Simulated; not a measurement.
# 1 ML Co on Os(0001), fcc site, 1 substrate layers: parallel and opposed starts, part 2 of 2

A self-consistent run ends on one state, which hangs on the start. Several orders of 1 ML Co on Os(0001), fcc site, 1 substrate layers are therefore started and their energies compared.

Plane-wave spin-polarised DFT; first run at PBE; each input names its own settings.

So far: The starting structure; A first, coarse relaxation; Relaxing the structure; Order 1, typed as ferro +.

### Step 4. Order 1, typed as ferro + (continued)

Level of this step: PBE; plane-wave spin-polarised DFT, collinear, PAW, self-consistent single point; PAW set soft_1.

Site moment by atom:

```
atom  site moment (μB)
 Os1              0.10
 Co2              1.55
```

The run ends ferromagnetic, with moments up to 1.55 μB.

### Step 5. Order 2, typed as antiferro q=(0,1/2,0) +−

Wavevectors q are in fractions of the reciprocal vectors of the first cell as typed.

Opposed moments come next; the k mesh has the same density, so that energies compare.

The cell is doubled to 4 atoms to hold this order.

Contents of input.yaml:

```yaml
crystal:
  lattice:
    - [2.73409997, 0.0, 0.0]
    - [-2.73409996, 4.73560006, 0.0]
    - [0.0, 0.0, 16.087387]
  atoms:
    - { symbol: Os, position: [0.0, 0.0, 0.440686] }
    - { symbol: Os, position: [0.0, 0.5, 0.440686] }
    - { symbol: Co, position: [0.66666667, 0.166666665, 0.559314], spin: 2.0 }
    - { symbol: Co, position: [0.66666667, 0.666666665, 0.559314], spin: -2.0 }
magnetization:
  spin_polarized: true
kpoints:
  mp_grid: { grid: [18, 9, 1] }
hamiltonian:
  xc: pbe
  pseudopotentials: { kind: paw, paw: { folder: soft_1 } }
scf:
  occupations: { method: fermi_dirac, width: 0.1 }
  lower_state_search: "off"
checkpoint:
  write: ground.run
  compress: false
  write_wavefunctions: false
  write_every: 100000
output:
  write_density: true
  write_potential: true
  elf: true
  volumetric_format: npy
```

The run is started by

```
$ dft run input.yaml --threads 4 --pin off --max-ram 8192MiB --backend cpu --events-out ev --progress --plain --runs-dir out
```

Numbers of over 12 decimals in the logs are rounded to 6 here.

The program printed:

```text
[...]
Crystal: 4 atoms, lattice volume = 208.293 Å³
Basis set: ecut = 420 eV, 4075 PW (Γ)
Bands: 42, of which v1, the nominal top of the filled ones, is band 33 counted from 1 (32 counted from 0)
Symmetry: 2 space group operations
[...]
k-points: 50 of 162 (time reversal used)
[...]
Starting moments: Σ|m| = 4 μB on 2 of 4 sites
Starting magnetic order: antiferromagnet; a translation exchanges its spin sublattices: spin-degenerate at every k-point
[...]
SCF iter   1: F=—  HF=-33022.280780 eV  |F-HF|=—  |Δ(HF+E_count)|=         —  Δρ=7.37e-2 (↑7.37e-2 ↓7.37e-2)  dr2=5.20e1  dr2_m=3.53e0  M=0.000 μB ∫|m|=1.981 μB  β_m=0.30  ethr=3.10e-3  ⟨swp⟩=9.7  Hψ=10705  notcnv=0  defer=7
[...]
SCF iter  17: F=—  HF=-33019.402742 eV  |F-HF|=—  |Δ(HF+E_count)|=   1.36e-4  Δρ=4.76e-4 (↑4.76e-4 ↓4.76e-4)  dr2=2.60e-3  dr2_m=8.79e-5  M=0.000 μB ∫|m|=2.989 μB  β_m=0.30  ethr=2.23e-7  ⟨swp⟩=1.8  Hψ=2444  notcnv=0  defer=13
[...]
spin-set hold released at iteration 17 (site moments' squared step at or under half its running peak, from the soft ceiling on): the magnetisation degrees of freedom join the quasi-Newton model from the next iteration; the mixer history was flushed
SCF iter  18: F=—  HF=-33019.403004 eV  |F-HF|=—  |Δ(HF+E_count)|=   2.62e-4  Δρ=4.81e-4 (↑4.81e-4 ↓4.81e-4)  dr2=2.38e-3  dr2_m=1.68e-4  M=0.000 μB ∫|m|=2.996 μB  β_m=0.31  ethr=2.23e-7  ⟨swp⟩=1.9  Hψ=2636  notcnv=0  defer=13
[...]
SCF iter  24: F=-33019.403487 eV  HF=-33019.403487 eV  |F-HF|=1.90e-8  |Δ(HF+E_count)|=   1.83e-7  Δρ=1.97e-6 (↑1.97e-6 ↓1.97e-6)  dr2=3.04e-9  dr2_m=5.56e-9  M=0.000 μB ∫|m|=3.037 μB  ethr=9.62e-11  ⟨swp⟩=1.6  Hψ=5685  notcnv=0
SCF 1 converged in 24 iterations: F = -33019.403487 eV  dr2 = 3.04e-9
[...]
WARN: The output density's exchange-correlation potential varies sharply where the density is thin. Do not read a vacuum level from v_tot or v_xc, or from such a field of the output density. On a cell that repeats whose density bears no net charge and no dipole along the vacuum's axis use v_es (v_loc + v_h of the components); under efield.dipole_correction with no amplitude use v_es + v_field, which holds any externa [...]
SCF converged after 24 iterations
an eigenvalue changed by more than its tolerance at an iteration that met the thresholds in force, so the SCF went on 1 time: the last check found none over its tolerance
Magnetization: 0.0000 μB (33.0000 up, 33.0000 down)
Absolute magnetization: 3.0458 μB (∫|ρ↑−ρ↓|, with the PAW one-centre terms)
[...]
Per-site moments (μB) at R_I (Å): [(0.012756, 1.021620), (-0.012756, 1.021620), (1.320611, 1.021620), (-1.320611, 1.021620)]
Free energy (F): -33019.403487 eV
[...]
Internal energy: -33019.162491 eV  (E = F + TS)
E sigma→0 (E₀):  -33019.282989 eV
Entropy (-TS):   -0.240996 eV (-60.249 meV/atom)
Fermi energy:    1.820164 eV
[...]
--- Band table (eV; the first three rows and the last of 100) ---
  k-point 0 ↑: bands = [... 29 lower, 1.0840, 1.0898, 1.3433, 1.4501, 1.9279, 2.5097, 2.7032, 3.0040, ... 5 higher]
  k-point 1 ↑: bands = [... 29 lower, 0.9757, 1.0867, 1.2585, 1.4237, 1.8798, 2.2073, 2.5352, 3.0287, ... 5 higher]
  k-point 2 ↑: bands = [... 29 lower, 0.7084, 1.0225, 1.0872, 1.2929, 1.7697, 1.8630, 2.3009, 2.5878, ... 5 higher]
  k-point 49 ↓: bands = [... 29 lower, 0.3727, 1.0900, 1.7589, 1.9399, 2.0095, 2.0803, 2.5607, 4.7233, ... 5 higher]
```

Elapsed: 10 s, on 4 threads of AMD EPYC 9B45 (Zen 5), shared host; peak memory 1.1 GiB; 34 s of CPU time.

Site moment by atom:

```
atom  site moment (μB)
 Os1              0.01
 Os2             -0.01
 Co3              1.32
 Co4             -1.32
```

The run ends antiferromagnetic, with moments up to 1.32 μB, 41.8 meV an atom above the first run in free energy.

### Step 6. Energies of the orders

Lowest of the starts tried; no proof of the ground state. Ranking, by row:

```
             typed order        final state  order kept  energy over the lowest (meV an atom)  energy (meV a magnetic atom)  largest moment (μB)  net moment (μB a cell)  atoms
                 ferro +      ferromagnetic         yes                                     0                             0                1.554                   1.635      2
antiferro q=(0,1/2,0) +-  antiferromagnetic         yes                                  41.8                         83.61                1.321                       0      4
```

### Step 7. Summary of results

- lowest state found: ferromagnetic (typed ferro +)
- largest site moment in that state: 1.55 μB
- net moment a cell in that state: 1.64 μB
- next state: antiferromagnetic, 83.6 meV a magnetic atom higher

**Reading.** Of the runs that finished, the ferromagnetic state from the start «ferro +» lies lowest, with moments up to 1.55 μB, 84 meV a magnetic atom below the next, an antiferromagnetic state. The moment on Co2 and its copies runs from 1.32 to 1.55 μB over the orders, so it hangs on the order, and a model of rigid spins is rough.

Caveats: Only free energies at a smearing of 0.1 eV are compared; with states at the Fermi level the differences shift at zero width. Only the starts of this study were tried; further patterns, canted and longer-period orders are not in the ranking. The program's own search for lower states was off in the run that this rests on.

[Logs and program files are shortened in this print: banners, set-up blocks, solver, clock and traceback lines can be left out without a mark of their own.]

[Logs are printed without paths, hosts, clocks, repeated set-up lines and the standing remarks that a program may print on its own settings, such as how far it seeks lower states.]

[Hosts, paths, dates, database ids (printed as entryN), source tags and the programs' standing remarks are cut or masked in the printed files.]

[Where a cell is said to come from a database of computed structures, the database is the Materials Project.]
